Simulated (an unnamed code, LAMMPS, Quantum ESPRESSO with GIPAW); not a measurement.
# P4Si3Ca10O26: from melt to NMR spectrum

Which local units give which NMR lines? A small periodic model is made and every site computed. The system is a phosphosilicate glass of 43 atoms, P4Si3Ca10O26. Measured values for like units in real glasses exist for 29Si in Q1, 29Si in Q3 and 31P in Q0; they stand at the end.

## 1. A classical quench

A disordered network takes many picoseconds of dynamics to form, which is cheap only with a classical potential.

3 SiO2, 2 P2O5 and 10 CaO are placed at random in a cube, melted at 2200 K and cooled at 50 K/ps under a pair potential with partial charges, then annealed from 600 K and put through a short minimisation. The parameters are a working set for making starting structures, not a validated force field for this composition.

glass.data reads:

```
glass

43 atoms
4 atom types

0 8.3919 xlo xhi
0 8.3919 ylo yhi
0 8.3919 zlo zhi

Masses

1 30.974 # P
2 28.085 # Si
3 40.078 # Ca
4 15.999 # O

Atoms # charge

1 1 3.0000 1.1854 4.4843 0.6107
2 1 3.0000 6.9669 7.7798 6.0840
3 1 3.0000 5.4884 0.5331 8.1154
4 1 3.0000 5.4889 2.8401 6.9119
5 2 2.4000 3.2609 2.6460 5.7993
6 2 2.4000 6.3702 0.4024 3.4903
7 2 2.4000 7.5343 5.8402 7.5613
8 3 1.2000 7.6799 8.0889 8.0072
9 3 1.2000 1.5848 2.0088 3.7280
10 3 1.2000 7.5056 3.6764 6.6128
11 3 1.2000 8.3266 2.9240 2.9274
12 3 1.2000 4.2055 2.1793 0.1494
13 3 1.2000 3.4468 8.2527 5.2357
14 3 1.2000 4.7483 5.4417 5.9049
15 3 1.2000 0.9857 2.1519 7.5106
16 3 1.2000 2.8163 5.6810 3.2916
17 3 1.2000 2.8879 6.0603 7.9111
18 4 -1.2000 3.1652 0.3152 7.4799
19 4 -1.2000 3.6924 4.6239 1.9572
20 4 -1.2000 7.5067 4.0332 1.5770
21 4 -1.2000 6.7510 7.6307 1.0669
22 4 -1.2000 5.0177 7.0741 0.9664
23 4 -1.2000 1.0264 7.6591 2.9465
24 4 -1.2000 5.7017 4.9310 3.5003
[... 16 lines left out ...]
41 4 -1.2000 1.5034 3.6850 6.1607
42 4 -1.2000 6.4201 2.2025 0.1049
43 4 -1.2000 5.0482 3.3720 5.0614
```

in.glass reads:

```
units metal
atom_style charge
boundary p p p
read_data glass.data
pair_style hybrid/overlay coul/dsf 0.25 8.0 pedone 5.5
pair_coeff * * coul/dsf
pair_coeff 1 1 pedone 0 1 1 20 # P-P
pair_coeff 1 2 pedone 0 1 1 20 # P-Si
pair_coeff 1 3 pedone 0 1 1 20 # P-Ca
pair_coeff 1 4 pedone 0.831326 2.585833 1.80079 1 # P-O
pair_coeff 2 2 pedone 0 1 1 20 # Si-Si
pair_coeff 2 3 pedone 0 1 1 20 # Si-Ca
pair_coeff 2 4 pedone 0.340554 2.0067 2.1 1 # Si-O
pair_coeff 3 3 pedone 0 1 1 20 # Ca-Ca
pair_coeff 3 4 pedone 0.030211 2.241334 2.923245 5 # Ca-O
pair_coeff 4 4 pedone 0.042395 1.379316 3.618701 22 # O-O
neigh_modify every 1 delay 0 check yes one 4000
minimize 1e-6 1e-6 300 3000
reset_timestep 0
timestep 0.001
velocity all create 2200 6459 mom yes rot yes
thermo_style custom step temp pe press vol density
thermo 5000
fix 1 all nvt temp 2200 2200 0.1
run 20000
unfix 1
timestep 0.002
thermo 1583
dump 1 all custom 3800 quench.dump id type xs ys zs
dump_modify 1 sort id
fix 2 all nvt temp 2200 300 0.1
run 19000
unfix 2
undump 1
thermo 2500
fix 3 all npt temp 600 300 0.1 iso 1.0 1.0 1.0
run 15000
unfix 3
fix 4 all box/relax iso 0.0
minimize 1e-10 1e-8 2000 20000
write_dump all custom final.dump id type xs ys zs modify sort id
```

Started as:

```console
> lmp -in in.glass -log none -nocite
```

Numbers of over 12 decimals in the logs are rounded to 6 here.

The program printed:

```text
LAMMPS
  orthogonal box = (0 0 0) to (8.3919 8.3919 8.3919)
  43 atoms
   Step          Temp          E_pair         E_mol          TotEng         Press
         0   0             -232.17974      0             -232.17974      559203.5
       109   0             -623.75396      0             -623.75396      20023.484
109 steps with 43 atoms
Minimization stats:
  Stopping criterion = linesearch alpha is zero
  Energy initial, next-to-last, final =
     -232.179739167759  -623.753963507986  -623.753963507986
   Step          Temp          PotEng         Press          Volume        Density
         0   2200          -623.75396      41609.615      590.99104      2.87973
      5000   2541.4834     -611.22897      82783.676      590.99104      2.87973
     10000   2192.9032     -612.16126      50164.582      590.99104      2.87973
     15000   1928.2314     -612.89393      89400.178      590.99104      2.87973
     20000   2285.7371     -612.0765       104116.03      590.99104      2.87973
20000 steps with 43 atoms
   Step          Temp          PotEng         Press          Volume        Density
     20000   2285.7371     -612.0765       104116.03      590.99104      2.87973
     20579   2107.7468     -613.13343      51724.225      590.99104      2.87973
     22162   2580.9379     -616.07176      61335.975      590.99104      2.87973
     23745   1908.1108     -615.79357      126583.86      590.99104      2.87973
     25328   1697.1438     -618.74756      46015.034      590.99104      2.87973
     26911   1296.7625     -620.24234      48193.318      590.99104      2.87973
     28494   1250.4147     -621.436        27095.402      590.99104      2.87973
     30077   1136.4897     -621.54744      76128.758      590.99104      2.87973
     31660   827.15002     -621.35477      74248          590.99104      2.87973
     33243   1070.8978     -623.09082      50644.495      590.99104      2.87973
     34826   659.18173     -624.56555      55616.945      590.99104      2.87973
     36409   488.28983     -624.94075      47384.268      590.99104      2.87973
     37992   340.26733     -626.47043      31791.232      590.99104      2.87973
     39000   302.6219      -626.99005      25422.937      590.99104      2.87973
19000 steps with 43 atoms
   Step          Temp          PotEng         Press          Volume        Density
     39000   302.6219      -626.99005      25422.937      590.99104      2.87973
     40000   683.74589     -624.51615     -11470.834      659.89477      2.5790394
     42500   441.19349     -625.28461      22851.456      619.71975      2.7462327
     45000   508.54005     -625.77242     -7590.556       638.17118      2.666831
     47500   430.22938     -625.8455       1437.0774      630.38326      2.6997776
     50000   505.12817     -626.26035      4827.3297      628.37422      2.7084094
     52500   340.40356     -626.61259      7202.4411      632.33344      2.6914513
     54000   308.11918     -626.94194      2455.3613      627.67682      2.7114187
15000 steps with 43 atoms
WARNING: Energy due to 1 extra global DOFs will be included in minimizer energies
   Step          Temp          PotEng         Press          Volume        Density
     54000   308.11918     -626.94194      2455.3613      627.67682      2.7114187
     54301   308.11918     -628.3907       3175.4407      617.04478      2.758138
301 steps with 43 atoms
Minimization stats:
  Stopping criterion = linesearch alpha is zero
  Energy initial, next-to-last, final =
     -626.941942946419  -628.390702336596  -628.390702336596
```

## 2. Relaxing the model

Shieldings move by ppm for hundredths of an ångström, so the atoms must first be relaxed by DFT. Cell and atoms are free.

This step: DFT, PBE, plane waves, PAW, scalar-relativistic, relaxation; PAW set soft_1 (unnamed code).

input.yaml reads:

```yaml
crystal:
  lattice:
    - [8.5134494565, 0.0, 0.0]
    - [0.0, 8.5134494565, 0.0]
    - [0.0, 0.0, 8.5134494565]
  atoms:
    - { symbol: P, position: [0.169132, 0.940037, 0.339663] }
    - { symbol: P, position: [0.775289, 0.81368, 0.065383] }
    - { symbol: P, position: [0.512796, 0.299639, 0.960004] }
    - { symbol: P, position: [0.058504, 0.401452, 0.844266] }
    - { symbol: Si, position: [0.471742, 0.463027, 0.401299] }
    - { symbol: Si, position: [0.744082, 0.915434, 0.553389] }
    - { symbol: Si, position: [0.818737, 0.591217, 0.358476] }
    - { symbol: Ca, position: [0.016924, 0.755881, 0.715062] }
    - { symbol: Ca, position: [0.665713, 0.582488, 0.740924] }
    - { symbol: Ca, position: [0.861243, 0.207819, 0.20872] }
    - { symbol: Ca, position: [0.180282, 0.365591, 0.238256] }
    - { symbol: Ca, position: [0.512215, 0.067086, 0.244529] }
    - { symbol: Ca, position: [0.921155, 0.233478, 0.553131] }
    - { symbol: Ca, position: [0.362184, 0.113699, 0.647599] }
    - { symbol: Ca, position: [0.110579, 0.05489, 0.958867] }
    - { symbol: Ca, position: [0.350294, 0.757111, 0.599616] }
    - { symbol: Ca, position: [0.350052, 0.701588, 0.031131] }
    - { symbol: O, position: [0.156738, 0.548309, 0.861573] }
    - { symbol: O, position: [0.200167, 0.896691, 0.170136] }
    - { symbol: O, position: [0.095142, 0.812014, 0.437493] }
    - { symbol: O, position: [0.94689, 0.455441, 0.368609] }
    - { symbol: O, position: [0.510135, 0.477859, 0.948285] }
    - { symbol: O, position: [0.792988, 0.720897, 0.501023] }
    - { symbol: O, position: [0.732367, 0.034114, 0.407596] }
    - { symbol: O, position: [0.083874, 0.098916, 0.343553] }
    - { symbol: O, position: [0.655552, 0.490368, 0.357616] }
    - { symbol: O, position: [0.600885, 0.846635, 0.084973] }
    - { symbol: O, position: [0.23822, 0.899125, 0.789433] }
    - { symbol: O, position: [0.362096, 0.56735, 0.28858] }
    - { symbol: O, position: [0.548458, 0.230953, 0.800731] }
    - { symbol: O, position: [0.821967, 0.697666, 0.198494] }
    - { symbol: O, position: [0.458962, 0.521491, 0.576871] }
    - { symbol: O, position: [0.35731, 0.235776, 0.025823] }
    - { symbol: O, position: [0.329196, 0.962556, 0.416642] }
    - { symbol: O, position: [0.871662, 0.96263, 0.080081] }
    - { symbol: O, position: [0.814379, 0.736443, 0.910285] }
    - { symbol: O, position: [0.91181, 0.443637, 0.749302] }
    - { symbol: O, position: [0.636253, 0.249948, 0.07823] }
    - { symbol: O, position: [0.879379, 0.985442, 0.659019] }
    - { symbol: O, position: [0.020528, 0.33242, 0.005647] }
    - { symbol: O, position: [0.411982, 0.288557, 0.385978] }
    - { symbol: O, position: [0.585865, 0.882071, 0.637244] }
    - { symbol: O, position: [0.135626, 0.270998, 0.747774] }
  symmetry: { detect: false }
kpoints:
  mp_grid: { grid: [2, 2, 2] }
scf:
  occupations: { method: fermi_dirac, width: 0.05 }
hamiltonian:
  xc: pbe
  pseudopotentials: { kind: paw, paw: { folder: soft_1 } }
output:
  forces: true
  stress: true
relax:
  f_tol: 0.04
  max_steps: 100
  escape_saddle: false
  cell: { stress_tol: 0.4, fix: [] }
```

Started as:

```console
> dft run input.yaml --threads 4 --pin off --max-ram 14336MiB --backend cpu --events-out ev --progress --plain --runs-dir out
```

The program printed:

```text
Engine: dft, aarch64-unknown-linux-gnu
Pseudopotentials: kind: paw
Pseudopotential: P, paw, valence charge 5, recommended cutoff 420 eV (normal), soft_1/P.paw
Pseudopotential: Si, paw, valence charge 4, recommended cutoff 420 eV (normal), soft_1/Si.paw
Pseudopotential: Ca, paw, valence charge 10, recommended cutoff 420 eV (normal), soft_1/Ca.paw
Pseudopotential: O, paw, valence charge 6, recommended cutoff 420 eV (normal), soft_1/O.paw
Functional definition: PBE
  parameter kappa = 0.804
  parameter beta = 0.066725
  exchange = pbe_x(kappa = kappa, mu = beta*pi^2/3)
  correlation = pbe_c(beta = beta)
Crystal: 43 atoms, lattice volume = 617.045 Å³
Basis set: ecut = 420 eV, 12053 PW (Γ), exchange–correlation on 120×120×120 points (8 copies of the dense FFT grid, shifted against one another)
Bands: 187, of which v1, the nominal top of the filled ones, is band 144 counted from 1 (143 counted from 0)
Symmetry: 1 space group operations
k-points: 8
Non-local potential: P, projectors of the file, l = 0: 2, l = 1: 2, l = 2: 1
Non-local potential: Si, projectors of the file, l = 0: 2, l = 1: 2, l = 2: 1
Non-local potential: Ca, projectors of the file, l = 0: 3, l = 1: 2, l = 2: 2
Non-local potential: O, projectors of the file, l = 0: 2, l = 1: 2, l = 2: 1
PAW form: soft (Blöchl's): semilocal exchange-correlation on the pseudo side does not see the compensation charge
PAW one-centre angular grid: P, 110 points (default); XC on 64 Gauss nodes
PAW one-centre angular grid: Si, 110 points (default); XC on 64 Gauss nodes
PAW one-centre angular grid: Ca, 110 points (default); XC on 64 Gauss nodes
PAW one-centre angular grid: O, 110 points (default); XC on 64 Gauss nodes
Initial density: superposition of atomic densities (chi_scale 0.1, normalization cell, long waves kept (reshape's long-wave potential 0.64 eV rms))
Initial wavefunctions: pseudopotential atomic-orbital guess
Functional: x = pbe(κ = 0.804, μ = 0.219515), c = pbe(β = 0.066725)
SCF iter   1: F=—  HF=-37936.508096 eV  |F-HF|=—  |Δ(HF+E_count)|=         —  Δρ=1.05e-1  dr2=1.96e2  ethr=3.10e-3  ⟨swp⟩=11.6  Hψ=8921  notcnv=0  defer=119
preconditioner: auto → LDOS  [metal: Δε(μ)=0.016 eV  Ē_g=9.793 eV  σ=0.050 eV  W_gap=0.08  n_scr=146 (ndim 8)  ℏωp=21.4 eV  f_vac=0.012  D(μ)=22.12/eV (n_scr^D=170)  β→1.0]
SCF iter   2: F=—  HF=-37917.637468 eV  |F-HF|=—  |Δ(HF+E_count)|=    1.89e1  Δρ=7.66e-2  dr2=4.02e1  ethr=3.10e-3  ⟨swp⟩=7.8  Hψ=4380  notcnv=0  defer=197
preconditioner: auto → Resta (q_TF=auto, 2.403 Å⁻¹)  ε∞=3.4  [insulator: Δε(μ)=1.014 eV  Ē_g=15.688 eV  σ=0.050 eV  W_gap=1.00  n_scr=146 (ndim 8)  ℏωp=24.5 eV  f_vac=0.080  D(μ)=0.00/eV (n_scr^D=0)  ε∞_Penn≈3.4  β→0.5]
SCF iter   3: F=—  HF=-37907.882944 eV  |F-HF|=—  |Δ(HF+E_count)|=    9.75e0  Δρ=3.90e-2  dr2=7.16e0  ethr=3.10e-3  ⟨swp⟩=5.8  Hψ=3977  notcnv=0  defer=246
SCF iter   4: F=—  HF=-37906.451187 eV  |F-HF|=—  |Δ(HF+E_count)|=    1.43e0  Δρ=1.26e-2  dr2=1.07e0  ethr=2.49e-3  ⟨swp⟩=2.4  Hψ=2545  notcnv=0  defer=281
SCF iter   5: F=—  HF=-37906.438870 eV  |F-HF|=—  |Δ(HF+E_count)|=   1.23e-2  Δρ=6.05e-3  dr2=3.67e-1  ethr=3.72e-4  ⟨swp⟩=3.1  Hψ=2510  notcnv=0  defer=279
SCF iter   6: F=—  HF=-37906.432804 eV  |F-HF|=—  |Δ(HF+E_count)|=   6.07e-3  Δρ=3.65e-3  dr2=1.15e-1  ethr=1.27e-4  ⟨swp⟩=3.6  Hψ=2045  notcnv=0  defer=279
SCF iter   7: F=—  HF=-37906.421815 eV  |F-HF|=—  |Δ(HF+E_count)|=   1.10e-2  Δρ=1.25e-3  dr2=1.89e-2  ethr=3.99e-5  ⟨swp⟩=2.5  Hψ=2434  notcnv=0  defer=279
SCF iter   8: F=—  HF=-37906.422351 eV  |F-HF|=—  |Δ(HF+E_count)|=   5.35e-4  Δρ=7.73e-4  dr2=2.94e-3  ethr=6.56e-6  ⟨swp⟩=3.1  Hψ=2612  notcnv=0  defer=279
SCF iter   9: F=—  HF=-37906.422195 eV  |F-HF|=—  |Δ(HF+E_count)|=   1.56e-4  Δρ=2.55e-4  dr2=3.74e-4  ethr=1.02e-6  ⟨swp⟩=2.5  Hψ=2074  notcnv=0  defer=279
[...]
E_band       = -1904.131964
  E_kinetic    = 7429.987145
  E_local      = -19206.968012  (includes V_loc(G=0)·N_el)
  E_nonlocal   = 2442.882961
  E_hartree    = 6860.171072
  E_xc         = -3636.436687
  E_vxc        = -4395.917481  (∫ρ·V_xc dr)
  E_paw        = -16658.936504  (= ΣΔE_a)
  E_vpaw       = -1894.478896  (= ΣTr[D̂ρ^β])
  E_aug_tail   = 0.020368  (compensation charges beyond the density's cutoff)
  E_ewald      = -15140.513823
  E_smearing   = -0.000000  (= −TS)
  E_closure    = -0.000000  (closes the sum)
  Σ components = -37909.793479   (vs F -37909.793479, Δ=0.00e0)
--- Forces (eV/Å), atoms counted from 1 ---
  atom   1  P     -0.00715069     0.00241286    -0.00341242
  atom   2  P      0.00040834    -0.00283599     0.01841867
  atom   3  P      0.02183839    -0.00358609    -0.00059791
  atom   4  P     -0.02185252    -0.00338275     0.00132848
  atom   5  Si     0.00722166    -0.00524952    -0.01837639
  atom   6  Si    -0.00412228    -0.00866486    -0.01901877
  atom   7  Si     0.00231841    -0.01647921     0.02173398
  atom   8  Ca     0.00104100    -0.00155871    -0.00335367
  atom   9  Ca    -0.00964634    -0.00611849    -0.00678796
  atom  10  Ca    -0.00931731     0.00978493     0.00298503
  atom  11  Ca     0.01879021     0.00997436     0.00612128
  atom  12  Ca    -0.00335619     0.00733165     0.01337369
  atom  13  Ca     0.00095083     0.01125389    -0.00502288
  atom  14  Ca     0.00537462     0.01266105    -0.00849077
[...]
atom  39  O      0.00426824    -0.01038235     0.00775973
  atom  40  O     -0.00078558     0.00391630    -0.00698791
  atom  41  O     -0.00590186    -0.01407079     0.00165802
  atom  42  O      0.00999892    -0.00176552     0.00188746
  atom  43  O      0.00208729     0.00298493     0.00611370
  max |Σ_I F_I| component: 1.34e-5 eV/Å
--- Stress (GPa, compression-positive) ---
        0.054843       0.016608       0.023741
        0.016607       0.000318       0.044968
        0.023744       0.044965       0.029994
  P = ⅓ Tr σ = 0.0284 GPa (0.284 kbar)
--- Relaxed structure (14 steps of the walk, 13 accepted, 2 SCFs on fresh bases) ---
  F+E_penalty+E_count = -37909.79347864 eV   max|allowed force component| = 2.185e-2 eV/Å   (the final SCF, on the basis selected at the relaxed cell)
  cell:  # Å, volume = 613.8799 Å³
    - [8.901356, 0.099437, 0.261445]
    - [0.099437, 8.096183, 0.436530]
    - [0.261445, 0.436530, 8.550256]
  atoms:
    - { symbol: P, position: [0.174431, 0.939563, 0.366857] }
    - { symbol: P, position: [0.782567, 0.824283, 0.048460] }
    - { symbol: P, position: [0.491962, 0.314960, 0.967999] }
    - { symbol: P, position: [0.048136, 0.389725, 0.823392] }
    - { symbol: Si, position: [0.485055, 0.466874, 0.393284] }
    - { symbol: Si, position: [0.725016, 0.903579, 0.532294] }
    - { symbol: Si, position: [0.816919, 0.584860, 0.348376] }
    - { symbol: Ca, position: [0.010224, 0.799444, 0.754279] }
    - { symbol: Ca, position: [0.666093, 0.560901, 0.738898] }
    - { symbol: Ca, position: [0.837780, 0.217277, 0.181753] }
    - { symbol: Ca, position: [0.198912, 0.377412, 0.250333] }
    - { symbol: Ca, position: [0.497730, 0.065766, 0.256207] }
    - { symbol: Ca, position: [0.934847, 0.219054, 0.564461] }
    - { symbol: Ca, position: [0.393389, 0.112037, 0.656113] }
    - { symbol: Ca, position: [0.146525, 0.063499, 0.986466] }
    - { symbol: Ca, position: [0.331518, 0.723374, 0.625149] }
    - { symbol: Ca, position: [0.393675, 0.739590, 0.043784] }
    - { symbol: O, position: [0.137901, 0.549885, 0.789430] }
    - { symbol: O, position: [0.227155, 0.897759, 0.198011] }
    - { symbol: O, position: [0.097837, 0.800315, 0.475270] }
    - { symbol: O, position: [0.947900, 0.440028, 0.363200] }
    - { symbol: O, position: [0.474936, 0.507977, 0.937902] }
    - { symbol: O, position: [0.784614, 0.702925, 0.494769] }
    - { symbol: O, position: [0.718733, 0.036432, 0.374769] }
    - { symbol: O, position: [0.080602, 0.108716, 0.343267] }
    - { symbol: O, position: [0.666430, 0.477964, 0.322689] }
    - { symbol: O, position: [0.616592, 0.865920, 0.094696] }
    - { symbol: O, position: [0.252776, 0.888156, 0.828191] }
    - { symbol: O, position: [0.371513, 0.575020, 0.275918] }
    - { symbol: O, position: [0.529647, 0.248188, 0.809514] }
    - { symbol: O, position: [0.856860, 0.712689, 0.189811] }
[...]
- { symbol: O, position: [0.848743, 0.973348, 0.639404] }
    - { symbol: O, position: [0.031504, 0.333726, 0.00541653] }
    - { symbol: O, position: [0.419694, 0.278454, 0.404623] }
    - { symbol: O, position: [0.564016, 0.868023, 0.630088] }
    - { symbol: O, position: [0.129080, 0.241319, 0.742869] }
[key lines of the parts left out:]
SCF converged after 4 iterations
Free energy (F): -37909.793479 eV
Fermi energy:    6.972824 eV
```

Run time: 5.2 min. Hardware: 4 threads of Arm Neoverse V1, shared host; peak memory 2.6 GiB.

The steps of the relaxation:

| step | energy less that of the first step (eV) | largest force component (eV/Å) | pressure (GPa) | volume (Å³) |
| --- | --- | --- | --- | --- |
| 1 | 0.0000 | 3.1436 | 3.50 | 617.04 |
| 2 | -2.3118 | 1.4230 | 4.17 | 597.33 |
| 3 | -2.8191 | 0.7352 | 1.87 | 602.72 |
| 4 | -3.0575 | 0.9439 | -0.25 | 609.47 |
| 5 | -3.1848 | 0.2513 | -0.08 | 610.45 |
| 6 | -3.2026 | 0.6020 | 0.12 | 608.49 |
| 7 | -3.2470 | 0.1516 | 0.06 | 610.06 |
| 8 | -3.2644 | 0.1106 | -0.01 | 611.60 |
| 9 | -3.2752 | 0.1281 | -0.09 | 611.30 |
| 10 | -3.2811 | 0.1305 | -0.19 | 612.50 |
| 11 | -3.2874 | 0.0298 | -0.02 | 611.91 |
| 12* | -3.3574 | 0.0297 | 0.15 | 611.91 |
| 13 | -3.3647 | 0.0848 | 0.04 | 613.45 |
| 14 | -3.3626 | 0.1525 | -0.03 | 613.68 |
| 15 | -3.3674 | 0.0221 | 0.01 | 613.88 |
| 16* | -3.3719 | 0.0219 | 0.03 | 613.88 |

Relaxation steps marked * repeat the geometry before them on a plane-wave basis chosen anew for their cell, so energy and pressure can jump there. Relaxation step 14 was tried and not accepted.

| cell as run | before | after | change |
| --- | --- | --- | --- |
| a (Å) | 8.513 | 8.906 | +4.6 % |
| b (Å) | 8.513 | 8.109 | -4.8 % |
| c (Å) | 8.513 | 8.565 | +0.6 % |
| α (°) | 90.00 | 83.97 | -6.7 % |
| β (°) | 90.00 | 86.54 | -3.8 % |
| γ (°) | 90.00 | 88.57 | -1.6 % |
| volume (Å³/atom) | 14.35 | 14.28 | -0.5 % |

The atoms that moved most (Å, as changes of fractional coordinates times the final cell):

| atom | dx | dy | dz | length |
| --- | --- | --- | --- | --- |
| O18 | -0.186 | -0.021 | -0.621 | 0.649 |
| O35 | 0.120 | 0.091 | -0.504 | 0.526 |
| Ca17 | 0.395 | 0.318 | 0.136 | 0.525 |
| Ca8 | -0.045 | 0.369 | 0.353 | 0.512 |
| Ca15 | 0.328 | 0.085 | 0.249 | 0.421 |
| O22 | -0.313 | 0.236 | -0.085 | 0.401 |
| Ca16 | -0.164 | -0.264 | 0.199 | 0.369 |
| O28 | 0.139 | -0.070 | 0.330 | 0.365 |

(Continued in part 2 of 3.)

[Banner, clock, file and message-heading lines were taken out of the pw.x and gipaw.x logs.]

[Logs are printed without paths, hosts, clocks, repeated set-up lines and the standing remarks that a program may print on its own settings, such as how far it seeks lower states.]

[Hosts, paths, dates, database ids (printed as entryN), source tags and the programs' standing remarks are cut or masked in the printed files.]

[Where a shifted k mesh is named, it is that of the shielding runs; field gradients and relaxations by the unnamed code can have run on the unshifted mesh.]

[This study's Quantum ESPRESSO runs used a patched development version (8.0dev).]
